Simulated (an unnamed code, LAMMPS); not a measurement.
# Glassy 32SiO2-46B2O3-11MgO-11CaO (mol %) (137 atoms): a short ab initio trajectory, part 2 of 3

Wanted: a short trajectory of glassy 32SiO2-46B2O3-11MgO-11CaO (mol %) (137 atoms) with its pair distributions.

unnamed code; Kohn-Sham DFT, revPBE, PAW (set soft_2), plane waves.

The cell: 12 Si, 34 B, 4 Mg, 4 Ca and 83 O. The quench rate of 300 K/ps far exceeds what a furnace or splat quench reaches. The starting topology of bonds comes from the classical model. Only the Γ point is sampled, in a cell whose shortest periodic width is 12 Å.

So far. Step 3 (Single point at the start): The r.m.s. force component of 1.2 eV/Å sets the starting point.

## (4) Dynamics started at 400 K

A Nosé–Hoover thermostat steers the temperature while disturbing the dynamics little. The time step is 1.0 fs.

File input.yaml:

```yaml
crystal:
  lattice:
    - [11.51485, 0.0, 0.0]
    - [0.0, 11.51485, 0.0]
    - [0.0, 0.0, 11.51485]
  atoms:
    [... the 137 atom lines of step 3 ...]
kpoints:
  mp_grid: { grid: [1, 1, 1] }
hamiltonian:
  xc: revpbe
scf:
  occupations: { method: fixed }
output:
  forces: true
md:
  timestep: 1.0
  n_steps: 158
  ensemble: nvt_nose_hoover
  temperature: 400
  initial_velocities: maxwell_boltzmann
  seed: 9063
```

Command:

```console
$ dft run input.yaml --threads 4 --pin off --max-ram 8192MiB --backend cpu --events-out ev --progress --plain --runs-dir out
```

Numbers of over 12 decimals in the logs are rounded to 6 here.

What it wrote:

```text
Warning: md: disabling space-group detection — thermal motion breaks the input geometry's symmetry, so no spatial operation reduces the k-mesh or symmetrises the density; time reversal is kept, so that k and −k are solved as one point where they differ and the mesh holds both, and exact exchange and, on two spinor components, a DFT+U term hold to it where the run has them: [...]
[...]
Crystal: 137 atoms, lattice volume = 1526.774 Å³
Basis set: ecut = 420 eV, 29855 PW (Γ), exchange–correlation on 160×160×160 points (8 copies of the dense FFT grid, shifted against one another)
Bands: 501, of which v1, the nominal top of the filled ones, is band 364 counted from 1 (363 counted from 0)
Symmetry: 1 space group operations
k-points: 1
[...]
SCF iter   1: F=—  HF=-75290.998747 eV  |F-HF|=—  |Δ(HF+E_count)|=         —  Δρ=5.13e-3  dr2=5.57e-1  ethr=1.77e-3  ⟨swp⟩=8.0  Hψ=1607  notcnv=0  defer=135
[...]
SCF iter  10: F=-75290.923555 eV  HF=-75290.923555 eV  |F-HF|=9.82e-9  |Δ(HF+E_count)|=   4.38e-7  Δρ=2.28e-6  dr2=6.31e-8  ethr=1.37e-11  ⟨swp⟩=4.0  Hψ=1553  notcnv=0
SCF 1 converged in 10 iterations: F = -75290.923555 eV  dr2 = 6.31e-8
[...]
md step     0: t =     0.00 fs  T =   400.0 K  F+E_penalty+E_count = -75290.92355485 eV  E_kin = 7.031744 eV  conserved = -75283.89181091 eV  (10 SCF iters)
[... from here on, the SCF cycles and remarks between the steps are left out ...]
md step     1: t =     1.00 fs  T =   401.1 K  F+E_penalty+E_count = -75290.94459244 eV  E_kin = 7.051767 eV  conserved = -75283.89282504 eV  (9 SCF iters)
md step     2: t =     2.00 fs  T =   409.6 K  F+E_penalty+E_count = -75291.09617815 eV  E_kin = 7.200901 eV  conserved = -75283.89526903 eV  (9 SCF iters)
md step     3: t =     3.00 fs  T =   423.2 K  F+E_penalty+E_count = -75291.33919487 eV  E_kin = 7.440444 eV  conserved = -75283.89869706 eV  (9 SCF iters)
md step     4: t =     4.00 fs  T =   439.0 K  F+E_penalty+E_count = -75291.61983236 eV  E_kin = 7.717341 eV  conserved = -75283.90229987 eV  (9 SCF iters)
md step     5: t =     5.00 fs  T =   453.8 K  F+E_penalty+E_count = -75291.88261594 eV  E_kin = 7.977105 eV  conserved = -75283.90502522 eV  (5 SCF iters)
md step     6: t =     6.00 fs  T =   465.3 K  F+E_penalty+E_count = -75292.08669453 eV  E_kin = 8.179771 eV  conserved = -75283.90591848 eV  (4 SCF iters)
md step     7: t =     7.00 fs  T =   472.9 K  F+E_penalty+E_count = -75292.21996588 eV  E_kin = 8.313530 eV  conserved = -75283.90463423 eV  (4 SCF iters)
md step     8: t =     8.00 fs  T =   477.8 K  F+E_penalty+E_count = -75292.30346085 eV  E_kin = 8.398711 eV  conserved = -75283.90183645 eV  (4 SCF iters)
md step     9: t =     9.00 fs  T =   482.2 K  F+E_penalty+E_count = -75292.38058161 eV  E_kin = 8.477167 eV  conserved = -75283.89904988 eV  (4 SCF iters)
md step    10: t =    10.00 fs  T =   488.6 K  F+E_penalty+E_count = -75292.49394234 eV  E_kin = 8.589933 eV  conserved = -75283.89782319 eV  (9 SCF iters)
md step    11: t =    11.00 fs  T =   498.0 K  F+E_penalty+E_count = -75292.66222922 eV  E_kin = 8.755050 eV  conserved = -75283.89875355 eV  (4 SCF iters)
md step    12: t =    12.00 fs  T =   509.6 K  F+E_penalty+E_count = -75292.87107708 eV  E_kin = 8.958710 eV  conserved = -75283.90121546 eV  (4 SCF iters)
md step    13: t =    13.00 fs  T =   521.3 K  F+E_penalty+E_count = -75293.08201245 eV  E_kin = 9.163630 eV  conserved = -75283.90394239 eV  (4 SCF iters)
md step    14: t =    14.00 fs  T =   530.6 K  F+E_penalty+E_count = -75293.25127355 eV  E_kin = 9.327068 eV  conserved = -75283.90584669 eV  (4 SCF iters)
md step    15: t =    15.00 fs  T =   535.7 K  F+E_penalty+E_count = -75293.34673093 eV  E_kin = 9.417335 eV  conserved = -75283.90644890 eV  (4 SCF iters)
md step    16: t =    16.00 fs  T =   536.0 K  F+E_penalty+E_count = -75293.35605142 eV  E_kin = 9.422000 eV  conserved = -75283.90585176 eV  (4 SCF iters)
md step    17: t =    17.00 fs  T =   531.7 K  F+E_penalty+E_count = -75293.28589663 eV  E_kin = 9.347330 eV  conserved = -75283.90448994 eV  (3 SCF iters)
md step    18: t =    18.00 fs  T =   524.1 K  F+E_penalty+E_count = -75293.15580786 eV  E_kin = 9.212469 eV  conserved = -75283.90283252 eV  (4 SCF iters)
md step    19: t =    19.00 fs  T =   514.4 K  F+E_penalty+E_count = -75292.99114527 eV  E_kin = 9.042550 eV  conserved = -75283.90118983 eV  (4 SCF iters)
md step    20: t =    20.00 fs  T =   504.2 K  F+E_penalty+E_count = -75292.81807396 eV  E_kin = 8.863704 eV  conserved = -75283.89967249 eV  (9 SCF iters)
md step    21: t =    21.00 fs  T =   494.9 K  F+E_penalty+E_count = -75292.66131225 eV  E_kin = 8.700700 eV  conserved = -75283.89829235 eV  (4 SCF iters)
md step    22: t =    22.00 fs  T =   487.8 K  F+E_penalty+E_count = -75292.54333402 eV  E_kin = 8.575980 eV  conserved = -75283.89711146 eV  (4 SCF iters)
md step    23: t =    23.00 fs  T =   484.0 K  F+E_penalty+E_count = -75292.48308841 eV  E_kin = 8.508316 eV  conserved = -75283.89630424 eV  (4 SCF iters)
[...]
md step   151: t =   151.00 fs  T =   521.3 K  F+E_penalty+E_count = -75296.14947765 eV  E_kin = 9.163901 eV  conserved = -75283.90942659 eV  (4 SCF iters)
md step   152: t =   152.00 fs  T =   528.0 K  F+E_penalty+E_count = -75296.29621383 eV  E_kin = 9.282327 eV  conserved = -75283.91083048 eV  (4 SCF iters)
md step   153: t =   153.00 fs  T =   532.6 K  F+E_penalty+E_count = -75296.40489249 eV  E_kin = 9.362835 eV  conserved = -75283.91166158 eV  (4 SCF iters)
md step   154: t =   154.00 fs  T =   534.2 K  F+E_penalty+E_count = -75296.46119680 eV  E_kin = 9.391113 eV  conserved = -75283.91202633 eV  (4 SCF iters)
md step   155: t =   155.00 fs  T =   532.5 K  F+E_penalty+E_count = -75296.45855472 eV  E_kin = 9.360635 eV  conserved = -75283.91203756 eV  (4 SCF iters)
md step   156: t =   156.00 fs  T =   527.4 K  F+E_penalty+E_count = -75296.39672985 eV  E_kin = 9.271369 eV  conserved = -75283.91167535 eV  (4 SCF iters)
md step   157: t =   157.00 fs  T =   519.3 K  F+E_penalty+E_count = -75296.28196974 eV  E_kin = 9.129836 eV  conserved = -75283.91086152 eV  (3 SCF iters)
md step   158: t =   158.00 fs  T =   509.1 K  F+E_penalty+E_count = -75296.12778076 eV  E_kin = 8.949693 eV  conserved = -75283.90962352 eV  (9 SCF iters)
SCF converged after 9 iterations
Free energy (F): -75296.127781 eV
[...]
Internal energy: -75296.127781 eV  (E = F + TS)
E sigma→0 (E₀):  -75296.127781 eV
Fermi energy:    4.009537 eV
[...]
--- Forces (eV/Å), atoms counted from 1 ---
  atom   1  Si     1.02380454     0.46891799    -0.30352125
  atom   2  Si     0.99254372    -0.66537032    -0.00321257
  atom   3  Si    -2.02778583     0.53270304     0.44425741
  atom   4  Si     2.94083642    -1.45314277    -1.77068256
  atom   5  Si    -0.34256550     1.70661685    -0.03317515
  atom   6  Si    -0.71379506    -0.24357704    -0.94513736
  atom   7  Si     0.93537999     3.00951683     0.89053254
  atom   8  Si     1.89496240     1.08844629    -1.57446966
  atom   9  Si    -0.12840128    -0.19551119    -0.94593847
  atom  10  Si    -0.52737357    -0.17047650    -2.03647891
  atom  11  Si     0.54096113    -0.90416565    -2.08872732
  atom  12  Si    -2.57244145    -0.66242675     2.19656732
  atom  13  B      1.31700720     1.42155300     1.48304231
  atom  14  B     -2.18777596     0.08107646    -0.41742709
[...]
atom 136  O     -0.41509714    -0.66593821     0.10152251
  atom 137  O      0.02914033    -0.73208433     0.26143083
  max |Σ_I F_I| component: 5.50e-5 eV/Å
--- MD trajectory: 158 steps, t = 0.0 → 158.0 fs ---
  final state: T = 509.1 K   F+E_penalty+E_count = -75296.12778076 eV   E_kin = 8.949693 eV
  conserved energy: peak-to-peak 2.100e-2 eV (1.533e-4 eV/atom) over 158.0 fs
```

The job ended after 28 min (4 threads of Arm Neoverse V2, shared host; peak memory 2.2 GiB; 1.8 h of CPU time).

The program notes that it switched symmetry off.

Rows from the run:

```csv
time (fs),T (K),potential (meV/atom),conserved (meV/atom)
0.0,400,0.0,0.00
11.0,498,-12.7,-0.05
21.0,495,-12.7,-0.05
32.0,546,-20.1,-0.07
42.0,560,-23.3,-0.08
53.0,540,-22.8,-0.11
63.0,569,-28.8,-0.14
74.0,492,-21.1,-0.09
84.0,538,-29.0,-0.13
95.0,506,-26.7,-0.11
105.0,528,-30.9,-0.10
116.0,520,-31.6,-0.09
126.0,542,-36.1,-0.11
137.0,540,-37.9,-0.11
147.0,501,-34.7,-0.10
158.0,509,-38.0,-0.13
```

Mean square displacement from the first frame to the last: Si 0.12 Å², B 0.15 Å², Mg 0.34 Å², Ca 0.21 Å², O 0.23 Å².

Mean square displacement against time lag:

```csv
time lag (fs),B (Å²),Ca (Å²),Mg (Å²),O (Å²),Si (Å²)
1.0,1.2e-4,2.3e-5,7.8e-5,8.1e-5,4.2e-5
4.0,0.00188,3.6e-4,0.00125,0.00128,6.6e-4
7.0,0.00535,0.00111,0.00381,0.00381,0.00195
14.0,0.0156,0.00431,0.0148,0.0134,0.00668
17.0,0.0193,0.00626,0.0214,0.0184,0.00901
20.0,0.0224,0.00853,0.0288,0.0237,0.0113
23.0,0.0250,0.0111,0.0369,0.0292,0.0135
27.0,0.0281,0.0149,0.0484,0.0367,0.0164
33.0,0.0325,0.0214,0.0659,0.0483,0.0205
36.0,0.0346,0.0249,0.0745,0.0542,0.0226
40.0,0.0373,0.0298,0.0851,0.0621,0.0256
43.0,0.0395,0.0336,0.0925,0.0679,0.0278
46.0,0.0420,0.0375,0.0992,0.0737,0.0301
53.0,0.0509,0.0469,0.113,0.0873,0.0348
56.0,0.0558,0.0510,0.118,0.0931,0.0366
59.0,0.0609,0.0551,0.122,0.0989,0.0382
62.0,0.0660,0.0592,0.126,0.105,0.0398
66.0,0.0724,0.0648,0.131,0.112,0.0417
72.0,0.0807,0.0731,0.137,0.123,0.0449
75.0,0.0843,0.0773,0.140,0.129,0.0467
79.0,0.0884,0.0829,0.144,0.136,0.0495
```

Over the second half of 158 fs the temperature averages 527 K with swings of 23 K r.m.s. The conserved energy stays within 0.15 meV/atom, peak to peak. From first frame to last Mg has the largest mean square displacement, 0.34 Å² at the end; the farthest move is 1.09 Å. The mean temperature of 527 K lies well off the 400 K of the input, so the thermostat hasn't yet brought the run to equilibrium. The count of bonds goes from 213 in the first frame to 210 in the last, by one set of cutoffs: 8 pairs passed out of them and 5 came within. The run spans 0.16 ps, too short for its means to be equilibrium values.

## (5) Local order late in the run

The g(r) is a mean over the second half; what follows it is taken at the last frame.

Bonds before and after, by the cutoffs listed below:

```csv
pair,bonds before,bonds after,mean before (Å),mean after (Å),spread before (Å),spread after (Å)
O-B,113,112,1.428,1.428,0.050,0.075
O-Si,48,48,1.629,1.643,0.032,0.046
O-Ca,27,25,2.578,2.496,0.170,0.228
O-Mg,25,25,2.250,2.208,0.210,0.202
```

Density 2.49 g/cm³, 11.14 Å³ an atom.

Mean of 15 frames. Pair distribution functions g(r), in bins of 0.2 Å:

```csv
r (Å),total,O-O,O-B,O-Si,O-Ca,O-Mg,B-B
1.20,0.06,0.00,0.19,0.00,0.00,0.00,0.00
1.40,3.04,0.00,10.12,0.00,0.00,0.00,0.00
1.60,1.54,0.00,1.61,9.93,0.00,0.00,0.00
1.80,0.13,0.00,0.06,0.94,0.00,0.42,0.00
2.00,0.13,0.00,0.02,0.00,0.09,3.38,0.00
2.20,0.33,0.40,0.04,0.02,1.37,3.44,0.00
2.40,1.44,3.25,0.01,0.02,2.88,1.74,0.88
2.60,1.09,1.82,0.06,0.15,1.70,0.49,3.21
2.80,0.88,1.10,0.32,0.15,1.20,0.34,1.25
3.00,0.77,0.73,0.77,0.50,0.57,0.58,0.22
3.20,0.86,0.65,1.23,0.76,0.80,0.44,0.20
3.40,1.06,0.80,1.42,1.40,1.08,0.82,0.32
3.60,1.16,0.75,1.73,1.56,0.99,1.01,0.83
3.80,1.10,0.78,1.48,1.52,0.52,1.55,1.01
4.00,1.11,0.91,1.32,1.40,0.67,1.54,1.14
4.20,0.96,1.04,0.83,0.92,0.79,1.06,1.27
4.40,1.03,1.13,0.76,0.93,1.57,1.04,1.48
4.60,1.07,1.35,0.75,0.86,1.25,0.75,1.51
4.80,1.08,1.29,0.88,0.93,1.22,0.86,1.31
5.00,1.03,1.08,0.96,0.84,1.32,0.97,1.21
5.20,0.94,0.90,1.03,0.82,0.88,0.88,0.89
5.40,0.94,0.85,1.15,0.87,0.73,0.85,0.73
5.60,0.95,0.87,1.12,1.13,0.68,0.75,0.59
```

Bonds by pair of elements; cutoffs follow the first minimum of g(r), held within bounds set by covalent radii, and pairs that aren't listed don't count as bonded:

```csv
pair A-B,cutoff (Å),bonds,mean length (Å),spread (Å),shortest (Å),B about A,A about B
O-B,1.83,112,1.43,0.075,1.31,1.35,3.29
O-Si,2.08,48,1.64,0.046,1.54,0.578,4
O-Ca,2.98,25,2.50,0.228,2.12,0.301,6.25
O-Mg,2.73,25,2.21,0.202,1.83,0.301,6.25
```

How many atoms have how many bonded neighbours:

```csv
element,mean,2,3,4,5,6,7,8
B,3.29,0,24,10,0,0,0,0
Ca,6.25,0,0,1,0,1,1,1
Mg,6.25,0,0,0,1,1,2,0
O,2.53,44,34,5,0,0,0,0
Si,4,0,0,12,0,0,0,0
```

Bond angles, per cent of each kind in bins of 5°:

```csv
angle (°),O-B-O,O-Si-O,O-Ca-O,O-Mg-O,B-O-Si
45–50,0.0,0.0,2.9,0.0,0.0
50–55,0.0,0.0,2.9,0.0,0.0
55–60,0.0,0.0,8.6,7.5,0.0
60–65,0.0,0.0,1.4,6.0,0.0
65–70,0.0,0.0,0.0,4.5,0.0
70–75,0.0,0.0,7.1,7.5,0.0
75–80,0.0,0.0,2.9,7.5,0.0
80–85,0.0,0.0,8.6,7.5,0.0
85–90,0.0,0.0,7.1,1.5,0.0
90–95,0.8,0.0,2.9,10.4,0.0
95–100,3.0,6.9,7.1,6.0,0.0
100–105,6.8,16.7,7.1,4.5,0.0
105–110,15.9,31.9,2.9,3.0,5.4
110–115,23.5,27.8,1.4,0.0,0.0
115–120,22.7,9.7,8.6,3.0,13.5
120–125,15.9,6.9,1.4,4.5,10.8
125–130,9.1,0.0,4.3,6.0,13.5
130–135,1.5,0.0,8.6,3.0,13.5
135–140,0.0,0.0,2.9,4.5,13.5
140–145,0.8,0.0,4.3,0.0,8.1
145–150,0.0,0.0,0.0,9.0,5.4
150–155,0.0,0.0,4.3,3.0,8.1
155–160,0.0,0.0,1.4,1.5,8.1
160–165,0.0,0.0,1.4,0.0,0.0
```

Bond angles (no mean is given where the spread exceeds 20°):

```csv
angle,count,mean (°),spread (°)
O-B-O,132,115,8.6
O-Si-O,72,109,6.3
O-Ca-O,70,-,-
O-Mg-O,67,-,-
B-O-Si,37,133,13.7
```

Oxygen atoms by the number of network formers (Si, P, Ge, B, Al, As, Ga) bound to them:

```csv
network formers bound to O,O atoms,per cent
0,0,0
1,6,7.2
2,77,92.8
```

Network units: each former by its oxygen neighbours and how many of them bridge to another former:

```csv
former,O neighbours,bridging O,atoms
Si,4,3,1
Si,4,4,11
B,3,2,4
B,3,3,20
B,4,3,1
B,4,4,9
```

Bond length by coordination (bonds to H left out):

```csv
element,coordination,atoms,mean bond length (Å)
B,3,24,1.39
B,4,10,1.50
Ca,4,1,2.40
Ca,6,1,2.50
Ca,7,1,2.45
Ca,8,1,2.59
Mg,5,1,2.07
Mg,6,1,2.27
Mg,7,2,2.23
O,2,44,1.49
O,3,34,1.82
O,4,5,1.98
```

Rings of the network by King's shortest-path rule, up to 12 atoms, one path for each pair of neighbours; H, halogens, alkali and alkaline-earth atoms are left out, and the last column divides by all other atoms, bonded or not:

```csv
ring size (atoms),rings,per network atom
8,2,0.016
10,6,0.047
12,9,0.07
```

First main peaks of g(r), for some of the pairs, lie near 2.4 Å (O-O), 1.4 Å (O-B), 1.6 Å (O-Si), 2.4 Å (O-Ca), 2.1 Å (O-Mg) and 2.6 Å (B-B). Counting bonds as in the table, 71 % of B atoms have 3, 50 % of Mg atoms have 7 and 53 % of O atoms have 2 bonded neighbours. The O-B-O angle averages 115° with a spread of 9°. 93 % of the oxygens bridge two formers (Si and B) and 7 % are non-bridging. The commonest B unit has 3 oxygens, 3 of them shared with other formers (20 of 34 atoms). Rings of 12 atoms are the most common (53 % of those counted); sizes run from 8 to 12, where the search stops.

(Continued in part 3 of 3.)

[Logs are printed without paths, hosts, clocks, repeated set-up lines and the standing remarks that a program may print on its own settings, such as how far it seeks lower states.]

[Hosts, paths, dates, database ids (printed as entryN), source tags and the programs' standing remarks are cut or masked in the printed files.]
